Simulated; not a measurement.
# How strongly the parts of twisted 2H-WTe2 alternating trilayer, 27.80° (117 atoms) bind, part 2 of 4

How much energy holds the two parts of twisted 2H-WTe2 alternating trilayer, 27.80° (117 atoms) together, how does it fall off with distance, and how much does it hang on the functional?

Kohn-Sham DFT, PBE+D3(BJ), PAW (set soft_2, large core), plane waves.

The cell: 39 W and 78 Te. Spin–orbit coupling is left out.

So far. Step 2 (Single point at the start): The r.m.s. force at the start is 0.19 eV/Å. Step 3 (Relaxation): The relaxation converged after 4 steps, 0.470 eV below its start, with a largest force component of 0.011 eV/Å.

## 4. Single point at the relaxed geometry

One more single point at the end of the walk gives the fuller output and checks the residual forces.

Contents of input.yaml:

```yaml
crystal:
  lattice:
    - [12.6915, 0.0, 0.0]
    - [-6.34575, 10.99116, 0.0]
    - [0.0, 0.0, 32.0]
  atoms:
    - { symbol: W, position: [0.12746, 0.17845, 0.27516] }
    - { symbol: Te, position: [0.18084, 0.05109, 0.33187] }
    - { symbol: Te, position: [0.17992, 0.05115, 0.21834] }
    - { symbol: W, position: [0.20439, 0.48743, 0.27517] }
    - { symbol: Te, position: [0.25491, 0.3584, 0.33174] }
    - { symbol: Te, position: [0.25577, 0.35876, 0.21842] }
    [... 105 atom lines left out ...]
    - { symbol: W, position: [0.97405, 0.56336, 0.72688] }
    - { symbol: Te, position: [0.02581, 0.4359, 0.78383] }
    - { symbol: Te, position: [0.02568, 0.43646, 0.66958] }
    - { symbol: W, position: [0.05203, 0.87152, 0.72667] }
    - { symbol: Te, position: [0.10258, 0.74323, 0.78363] }
    - { symbol: Te, position: [0.10161, 0.74189, 0.66981] }
kpoints:
  mp_grid: { grid: [3, 3, 1] }
hamiltonian:
  xc: pbe
  dispersion: d3bj
  pseudopotentials: { kind: paw, core: large }
scf:
  occupations: { method: fermi_dirac, width: 0.025 }
output:
  forces: true
  populations: true
  dos:
    method: { smearing: { sigma: 0.08 } }
    de: 0.1
    projected:
      site_lists:
        Te: [Te]
        W: [W]
        layer_1: [0, 1, 2, 3, 4, 5, 6, 7, 8, 9, 10, 11, 12, 13, 14, 15, 16, 17, 18, 19, 20, 21, 22, 23, 24, 25, 26, 27, 28, 29, 30, 31, 32, 33, 34, 35, 36, 37, 38]
        layer_2: [39, 40, 41, 42, 43, 44, 45, 46, 47, 48, 49, 50, 51, 52, 53, 54, 55, 56, 57, 58, 59, 60, 61, 62, 63, 64, 65, 66, 67, 68, 69, 70, 71, 72, 73, 74, 75, 76, 77]
        layer_3: [78, 79, 80, 81, 82, 83, 84, 85, 86, 87, 88, 89, 90, 91, 92, 93, 94, 95, 96, 97, 98, 99, 100, 101, 102, 103, 104, 105, 106, 107, 108, 109, 110, 111, 112, 113, 114, 115, 116]
  eigenvalues: true
  write_density: true
  write_potential: true
  volumetric_format: npy
```

Launch:

```bash
dft run input.yaml --threads 5 --pin off --max-ram 76800MiB --backend cuda --events-out ev --progress --plain --runs-dir out
```

Numbers of over 12 decimals in the logs are rounded to 6 here.

The program printed:

```text
[...]
GPU FFT provider: cuFFT
GPU libraries: cuBLAS 13.8.2, cuFFT 12.4.0, cuSOLVER 12.3.4
Crystal: 117 atoms, lattice volume = 4463.818 Å³
Basis set: ecut = 420 eV, 87299 PW (Γ), exchange–correlation on 180×180×432 points (8 copies of the dense FFT grid, shifted against one another)
Bands: 624, of which v1, the nominal top of the filled ones, is band 507 counted from 1 (506 counted from 0)
Symmetry: 1 space group operations
[...]
k-points: 5 of 9 (time reversal used)
[...]
GPU buffer pool allocated for 1749600 grid points (all kernels)
[...]
SCF iter   1: F=—  HF=-790795.818107 eV  |F-HF|=—  |Δ(HF+E_count)|=         —  Δρ=2.35e-2  dr2=8.21e1  ethr=3.10e-3  ⟨swp⟩=8.0  Hψ=14011  notcnv=0  defer=3
[...]
SCF iter  16: F=-790781.001345 eV  HF=-790781.001345 eV  |F-HF|=4.16e-8  |Δ(HF+E_count)|=   2.33e-9  Δρ=5.97e-7  dr2=5.31e-8  ethr=9.86e-12  ⟨swp⟩=12.0  Hψ=25265  notcnv=0
SCF 1 converged in 16 iterations: F = -790781.001345 eV  dr2 = 5.31e-8
[...]
WARN: The output density's exchange-correlation potential varies sharply where the density is thin. Do not read a vacuum level from v_tot or v_xc, or from such a field of the output density. On a cell that repeats whose density bears no net charge and no dipole along the vacuum's axis use v_es (v_loc + v_h of the components); [...]
SCF converged after 16 iterations
Free energy (F): -790781.001345 eV
[...]
Internal energy: -790781.001345 eV  (E = F + TS)
E sigma→0 (E₀):  -790781.001345 eV
Fermi energy:    5.763444 eV
[...]
--- Forces (eV/Å), atoms counted from 1 ---
  atom   1  W      0.00171896     0.00173769    -0.00204232
  atom   2  Te    -0.00155610    -0.00081539     0.00113758
  atom   3  Te    -0.00184897    -0.00233645    -0.00053866
  atom   4  W      0.00169512    -0.00006985    -0.00142390
  atom   5  Te     0.00066609     0.00239851    -0.00235563
  atom   6  Te    -0.00057049     0.00282007     0.00355009
  atom   7  W     -0.00531882    -0.00115669    -0.00201855
  atom   8  Te    -0.00085993     0.00162154    -0.00059407
  atom   9  Te    -0.00143470     0.00097987     0.00160356
  atom  10  W      0.00054488    -0.00423668    -0.00237840
  atom  11  Te     0.00052853    -0.00084673    -0.00136389
  atom  12  Te     0.00307562    -0.00163430     0.00018971
  atom  13  W      0.00184486    -0.00425497     0.00096706
  atom  14  Te    -0.00013635     0.00043703     0.00092021
[...]
atom 116  Te     0.00162317     0.00191881    -0.00075439
  atom 117  Te     0.00118205     0.00518442     0.00380568
  max |Σ_I F_I| component: 2.39e-6 eV/Å
--- Band table (eV; the first three rows and the last of 5) ---
[...]
--- Löwdin populations: 117 sites ---
  site symbol       q [e]
     0      W     13.8810
     1     Te      5.9455
     2     Te      5.9419
[...]
116     Te      5.9469
  spilling = 0.008899 (of n_electrons = 1014.000000)
```

The job ended after 28 s (1 × NVIDIA H100 80GB HBM3 with 5 threads of AMD EPYC 7R13 (Zen 3), shared host; peak memory 6.6 GiB).

The program notes that the exchange-correlation potential is rough where the density is thin.

Read from the output:

```
free energy                                      : -790781.0013 eV
free energy per atom                             : -6758.8120 eV/atom
SCF cycles                                       : 16
r.m.s. force component                           : 0.00283 eV/Å
longest force                                    : 0.01403 eV/Å
Fermi energy                                     : 5.763 eV
gap (highest filled to lowest empty level) : 1.138 eV
potential in mid-vacuum, over the Fermi level    : 4.108 eV
potential 4.5 Å over the upper face              : 4.108 eV
potential 4.5 Å under the lower face             : 4.108 eV
spilling of the projection                       : 0.008899
```

Löwdin charges by element (they lack the spilled electrons, 0.077 e an atom on average):

```csv
element,coordination,atoms,mean charge (e),spread,least,most
Te,all,78,0.0564,0.0025,0.0511,0.061
W,all,39,0.118,0.003,0.109,0.122
```

By region:

```csv
region,atoms,mean length of the force (eV/Å)
layer 1,39,0.003
layer 2,39,0.006
layer 3,39,0.004
```

States in the cell by windows of 0.5 eV, zero at the Fermi level; the larger projections on atomic orbitals stand beside the total:

```csv
from (eV),to (eV),total,Te p,W d,layer 3,layer 1,layer 2
-10,-7,0.0,0.0,0.0,0.0,0.0,0.0
-7,-6.5,5.0,3.5,0.6,1.5,1.5,2.0
-6.5,-6,22.6,15.2,3.2,7.3,7.3,7.8
-6,-5.5,34.6,22.3,6.7,11.1,11.1,12.1
-5.5,-5,46.4,31.8,11.5,15.8,15.8,14.5
-5,-4.5,33.7,22.5,6.8,10.6,10.7,12.0
-4.5,-4,54.2,32.6,15.2,18.3,18.3,16.9
-4,-3.5,45.3,30.3,12.4,14.7,14.7,15.2
-3.5,-3,48.0,26.3,19.8,15.9,15.9,15.4
-3,-2.5,47.1,27.2,17.6,14.9,14.9,16.5
-2.5,-2,72.6,39.4,29.5,24.4,24.4,22.4
-2,-1.5,51.9,25.9,23.1,16.7,16.7,17.0
-1.5,-1,58.5,25.2,30.6,19.4,19.4,18.3
-1,-0.5,26.1,8.4,16.0,8.2,8.2,9.0
-0.5,0,0.1,0.0,0.1,0.0,0.0,0.0
0,0.5,0.5,0.1,0.3,0.1,0.1,0.2
0.5,1,35.6,8.9,23.2,11.3,11.3,11.3
```

The curve was stored every 0.100 eV, coarse against its broadening of 0.08 eV, so these counts are rough.

Between -26 and -10 eV lie 156 more states.

The stored curve holds about 702 of the 1014 electrons; the rest, give or take the few that broadening carries across the Fermi level, lie in deeper levels below its range.

The levels nearest the highest filled one (over half full), pooled over k-points and spins:

```csv
level less the highest filled one (eV),occupation
-0.132,2
-0.132,2
-0.073,2
-0.0111,2
-0.0066,2
0,2
1.14,0
1.15,0
1.16,0
1.16,0
1.16,0
1.16,0
```

Planar average of the electrostatic potential energy along the normal, with the Fermi level as zero, after a running mean with a triangular window 4 Å wide at its base:

```csv
height (Å),potential energy (eV)
0.0,4.11
0.9,4.11
1.8,4.11
2.7,4.10
3.7,4.04
4.6,3.38
5.5,0.78
6.4,-3.34
7.3,-7.02
8.1,-8.97
9.0,-9.44
10.1,-7.84
11.0,-4.69
11.9,-1.22
12.7,-0.67
13.6,-3.66
14.5,-7.16
15.4,-9.05
16.4,-9.30
17.3,-7.76
18.2,-4.54
19.1,-1.12
20.0,-0.72
20.9,-3.79
21.8,-7.25
22.8,-9.26
23.7,-9.25
24.6,-7.65
25.5,-4.31
26.4,-0.12
27.3,2.96
28.1,3.99
29.2,4.10
30.1,4.11
31.0,4.11
31.9,4.11
```

Electrostatic potential energy in the cb plane at fractional x = 0.036, with atoms of Te and W within 0.2 Å of it. With pseudopotentials it is smooth inside the atoms' cores, unlike the true potential.

Ten even steps from '0' (-30 eV) to '9' (9 eV), each cell a mean:
```
88999999999998888876568888899999999999988999
24789999999999998620015899999999999997522479
00379999999999998500003899999999999984000048
00279999999999998720016899999999999984000038
13688899999999999886678999999999998887311378
78875568999999999999999999999999865568888886
99752136899999999999999999999999741137899874
88753247999999999988889999999999852247888875
24777778999998667877678776789999987777533577
01689999999985335777777633479999999987200268
24788899999986445888888643589999998887522478
78864357999998778999999877899999864457877876
98622313799999999999999999999998512214899851
98513522799999999998899999999998414413899841
99742125899986446889898654689999732136899873
99987789999852221489986122148999987789999998
99999999999841451379984145237999999999999999
99999999999963112688886311258999999999999999
99987778999998777764467777789999987788999988
77875468999999998720016899999999864567777786
56776568999999988720016888999999876677755677
67888889999997656765567765789999998888777788
89999999999985324788888532479999999999999999
99999999999986445899998644689999999999999999
```
Columns run along c (16.0 Å, from fractional 0.28 to 0.78 of the cell; values clipped at the 3rd and 97th percentile), rows up along b (12.7 Å). Atoms in or near the plane, at fractional coordinates: Te at (0.33, 0.44), Te at (0.56, 0.31), Te at (0.44, 0.31), Te at (0.67, 0.44), W at (0.73, 0.87).

Valence density in the cb plane at fractional x = 0.036, with atoms of Te and W within 0.2 Å of it. It is the smooth field of the valence electrons, not physical close to the nuclei.

Values in e/Å³, 13 rows by 16 columns, each cell a mean:
```
0.5 0.2 0.1 0.0 0.1 0.2 0.6 1.6 0.3 0.2 0.0 0.0 0.1 0.2 0.6 0.2
3.6 0.3 0.1 0.0 0.0 0.2 1.4 4.0 0.5 0.1 0.0 0.0 0.1 0.8 4.5 1.2
1.4 0.3 0.2 0.0 0.0 0.1 0.2 0.5 0.2 0.1 0.0 0.1 0.2 0.5 1.8 0.6
0.3 0.5 0.4 0.1 0.0 0.1 0.1 0.1 0.1 0.1 0.0 0.2 0.5 0.4 0.2 0.4
0.8 0.4 0.3 0.1 0.1 0.3 0.3 0.4 0.3 0.3 0.1 0.1 0.4 0.5 0.9 0.5
1.3 0.3 0.1 0.0 0.2 0.5 0.4 0.3 0.4 0.4 0.1 0.1 0.2 0.4 1.6 0.5
0.3 0.4 0.4 0.1 0.1 0.2 0.2 0.2 0.2 0.2 0.1 0.2 0.4 0.4 0.3 0.4
0.3 0.3 0.4 0.1 0.1 0.3 0.2 0.2 0.2 0.2 0.1 0.3 0.3 0.4 0.2 0.4
0.2 0.2 0.2 0.1 0.4 0.3 0.4 0.2 0.4 0.3 0.2 0.1 0.2 0.2 0.2 0.2
0.2 0.2 0.1 0.1 0.3 0.4 0.4 0.3 0.4 0.4 0.2 0.1 0.1 0.2 0.2 0.2
0.4 0.4 0.3 0.1 0.1 0.2 0.7 2.1 0.4 0.2 0.0 0.1 0.4 0.4 0.4 0.4
0.4 0.3 0.2 0.0 0.1 0.4 0.6 1.2 0.4 0.3 0.1 0.1 0.3 0.3 0.4 0.3
0.1 0.1 0.1 0.0 0.2 0.5 0.3 0.2 0.4 0.4 0.1 0.0 0.1 0.1 0.2 0.1
```
Columns run along c (16.0 Å, from fractional 0.28 to 0.78 of the cell), rows up along b (12.7 Å). Atoms in or near the plane, at fractional coordinates: Te at (0.33, 0.44), Te at (0.56, 0.31), Te at (0.44, 0.31), Te at (0.67, 0.44), W at (0.73, 0.87).

Between filled and empty levels lie 1.14 eV (on the run's k-points); a semilocal functional tends to put such gaps too low. Mean Löwdin charges: Te +0.06, W +0.12 e (they miss 0.89 % of the electrons, so they add up to more than the cell's charge). Charges this small depend on the projection, at times even in sign. The largest share in the top eV of filled states is W d (56 % of the projected weight), and in the lowest eV of empty states W d (70 % of the projected weight). The potential stands 4.67 eV above the highest filled level over the upper face and 4.67 eV under the lower one, a reading of the ionisation potential at this level.

## 5. The lower part alone

The lower part (layer 1 and layer 2) is solved alone, atoms held, in the same cell.

Contents of input.yaml:

```yaml
crystal:
  lattice:
    - [12.6915, 0.0, 0.0]
    - [-6.34575, 10.99116, 0.0]
    - [0.0, 0.0, 32.0]
  atoms:
    - { symbol: W, position: [0.12746, 0.17845, 0.27516] }
    - { symbol: Te, position: [0.18084, 0.05109, 0.33187] }
    - { symbol: Te, position: [0.17992, 0.05115, 0.21834] }
    - { symbol: W, position: [0.20439, 0.48743, 0.27517] }
    - { symbol: Te, position: [0.25491, 0.3584, 0.33174] }
    - { symbol: Te, position: [0.25577, 0.35876, 0.21842] }
    [... 66 atom lines left out ...]
    - { symbol: W, position: [0.5263, 0.5207, 0.50088] }
    - { symbol: Te, position: [0.57417, 0.69881, 0.55797] }
    - { symbol: Te, position: [0.57421, 0.6989, 0.44384] }
    - { symbol: W, position: [0.44628, 0.74961, 0.50091] }
    - { symbol: Te, position: [0.49802, 0.928, 0.55816] }
    - { symbol: Te, position: [0.49797, 0.92794, 0.44363] }
kpoints:
  mp_grid: { grid: [3, 3, 1] }
hamiltonian:
  xc: pbe
  dispersion: d3bj
  pseudopotentials: { kind: paw, core: large }
scf:
  occupations: { method: fermi_dirac, width: 0.025 }
output:
  forces: true
  eigenvalues: true
  write_density: true
  write_potential: true
  volumetric_format: npy
```

The program printed:

```text
[...]
GPU FFT provider: cuFFT
GPU libraries: cuBLAS 13.8.2, cuFFT 12.4.0, cuSOLVER 12.3.4
Crystal: 78 atoms, lattice volume = 4463.818 Å³
Basis set: ecut = 420 eV, 87299 PW (Γ), exchange–correlation on 180×180×432 points (8 copies of the dense FFT grid, shifted against one another)
Bands: 416, of which v1, the nominal top of the filled ones, is band 338 counted from 1 (337 counted from 0)
Symmetry: 1 space group operations
[...]
k-points: 5 of 9 (time reversal used)
[...]
GPU buffer pool allocated for 1749600 grid points (all kernels)
[...]
SCF iter   1: F=—  HF=-527195.875250 eV  |F-HF|=—  |Δ(HF+E_count)|=         —  Δρ=1.92e-2  dr2=5.56e1  ethr=3.10e-3  ⟨swp⟩=9.4  Hψ=10467  notcnv=0  defer=7
[...]
SCF iter  15: F=-527185.848788 eV  HF=-527185.848788 eV  |F-HF|=5.94e-9  |Δ(HF+E_count)|=   8.38e-9  Δρ=4.01e-7  dr2=1.16e-8  ethr=1.48e-11  ⟨swp⟩=23.8  Hψ=24118  notcnv=0
SCF 1 converged in 15 iterations: F = -527185.848788 eV  dr2 = 1.16e-8
[...]
SCF converged after 15 iterations
Free energy (F): -527185.848788 eV
[...]
Internal energy: -527185.848788 eV  (E = F + TS)
E sigma→0 (E₀):  -527185.848788 eV
Fermi energy:    2.482607 eV
[...]
--- Forces (eV/Å), atoms counted from 1 ---
  atom   1  W      0.00163467     0.00180893    -0.00214657
  atom   2  Te    -0.00152378    -0.00084364    -0.00006161
  atom   3  Te    -0.00188093    -0.00232003    -0.00046479
  atom   4  W      0.00168028    -0.00008999    -0.00170840
  atom   5  Te     0.00063477     0.00251674    -0.00352580
  atom   6  Te    -0.00054933     0.00283642     0.00365169
  atom   7  W     -0.00526148    -0.00111662    -0.00194111
  atom   8  Te    -0.00068357     0.00156962    -0.00183661
  atom   9  Te    -0.00143600     0.00096189     0.00172143
  atom  10  W      0.00056381    -0.00431078    -0.00261744
  atom  11  Te     0.00049049    -0.00069201    -0.00263095
  atom  12  Te     0.00308478    -0.00161939     0.00029743
  atom  13  W      0.00193151    -0.00420379     0.00070377
  atom  14  Te    -0.00008025     0.00036872    -0.00036608
[...]
atom  77  Te    -0.01360877     0.01571282    -0.02047867
  atom  78  Te     0.00136283     0.00176064    -0.01490999
  max |Σ_I F_I| component: 3.16e-6 eV/Å
--- Band table (eV; the first three rows and the last of 5) ---
[...]
```

Wall time 16 s (1 × NVIDIA H100 80GB HBM3 with 5 threads); peak memory 2.2 GiB.

## 6. The upper part alone

The upper part (layer 3) is solved alone in the same way.

input.yaml, the sections that differ from step 5:

```yaml
crystal:
  lattice:
    - [12.6915, 0.0, 0.0]
    - [-6.34575, 10.99116, 0.0]
    - [0.0, 0.0, 32.0]
  atoms:
    - { symbol: W, position: [0.12758, 0.17842, 0.72672] }
    - { symbol: Te, position: [0.18, 0.05109, 0.78354] }
    - { symbol: Te, position: [0.18097, 0.05109, 0.66998] }
    - { symbol: W, position: [0.20449, 0.48737, 0.72672] }
    - { symbol: Te, position: [0.25595, 0.35873, 0.78345] }
    - { symbol: Te, position: [0.25512, 0.35838, 0.67015] }
    [... 27 atom lines left out ...]
    - { symbol: W, position: [0.97405, 0.56336, 0.72688] }
    - { symbol: Te, position: [0.02581, 0.4359, 0.78383] }
    - { symbol: Te, position: [0.02568, 0.43646, 0.66958] }
    - { symbol: W, position: [0.05203, 0.87152, 0.72667] }
    - { symbol: Te, position: [0.10258, 0.74323, 0.78363] }
    - { symbol: Te, position: [0.10161, 0.74189, 0.66981] }
# kpoints, hamiltonian, scf, output: as in step 5
```

The program printed:

```text
[...]
device memory: the entry about to start is reckoned to put 37.5 GiB on a device that reports 78.0 GiB free
GPU FFT provider: cuFFT
GPU libraries: cuBLAS 13.8.2, cuFFT 12.4.0, cuSOLVER 12.3.4
Crystal: 39 atoms, lattice volume = 4463.818 Å³
Basis set: ecut = 420 eV, 87299 PW (Γ), exchange–correlation on 180×180×432 points (8 copies of the dense FFT grid, shifted against one another)
Bands: 208, of which v1, the nominal top of the filled ones, is band 169 counted from 1 (168 counted from 0)
Symmetry: 1 space group operations
[...]
k-points: 5 of 9 (time reversal used)
[...]
GPU buffer pool allocated for 1749600 grid points (all kernels)
[...]
SCF iter   1: F=—  HF=-263596.109604 eV  |F-HF|=—  |Δ(HF+E_count)|=         —  Δρ=1.37e-2  dr2=2.88e1  ethr=3.10e-3  ⟨swp⟩=8.0  Hψ=4713  notcnv=0  defer=3
[...]
SCF iter  14: F=—  HF=-263590.914274 eV  |F-HF|=—  |Δ(HF+E_count)|=   1.65e-8  Δρ=9.49e-7  dr2=1.80e-7  ethr=2.96e-11  ⟨swp⟩=23.8  Hψ=10893  notcnv=0
SCF iter  15: F=-263590.914274 eV  HF=-263590.914274 eV  |F-HF|=4.71e-9  |Δ(HF+E_count)|=   9.72e-9  Δρ=2.81e-7  dr2=1.12e-8  ethr=2.96e-11  ⟨swp⟩=8.2  Hψ=7267  notcnv=0
SCF 1 converged in 15 iterations: F = -263590.914274 eV  dr2 = 1.12e-8
[...]
SCF converged after 15 iterations
Free energy (F): -263590.914274 eV
[...]
Internal energy: -263590.914274 eV  (E = F + TS)
E sigma→0 (E₀):  -263590.914274 eV
Fermi energy:    -0.795571 eV
[...]
Σ components = -263590.914274   (vs F -263590.914274, Δ=0.00e0)
--- Forces (eV/Å), atoms counted from 1 ---
  atom   1  W     -0.00194915     0.00315837     0.01046261
  atom   2  Te    -0.00157120    -0.00059548     0.01011870
  atom   3  Te    -0.10265959     0.00436682    -0.03178999
  atom   4  W      0.01507021    -0.00908704     0.01171798
[...]
atom  39  Te     0.02528821     0.11047215    -0.00308733
  max |Σ_I F_I| component: 3.10e-5 eV/Å
--- Band table (eV; the first three rows and the last of 5) ---
[...]
```

It took 8.9 s on 1 × NVIDIA H100 80GB HBM3 with 5 threads; peak memory 2 GiB; 28 s of CPU time.

That memory is the host's; the program planned 37.5 GiB on the GPU.

The whole (-790781.001 eV) less the lower (-527185.849 eV) and the upper part (-263590.914 eV) leaves -4.238 eV.

(Continued in part 3 of 4.)

[Logs are printed without paths, hosts, clocks, repeated set-up lines and the standing remarks that a program may print on its own settings, such as how far it seeks lower states.]

[Hosts, paths, dates, database ids (printed as entryN), source tags and the programs' standing remarks are cut or masked in the printed files.]
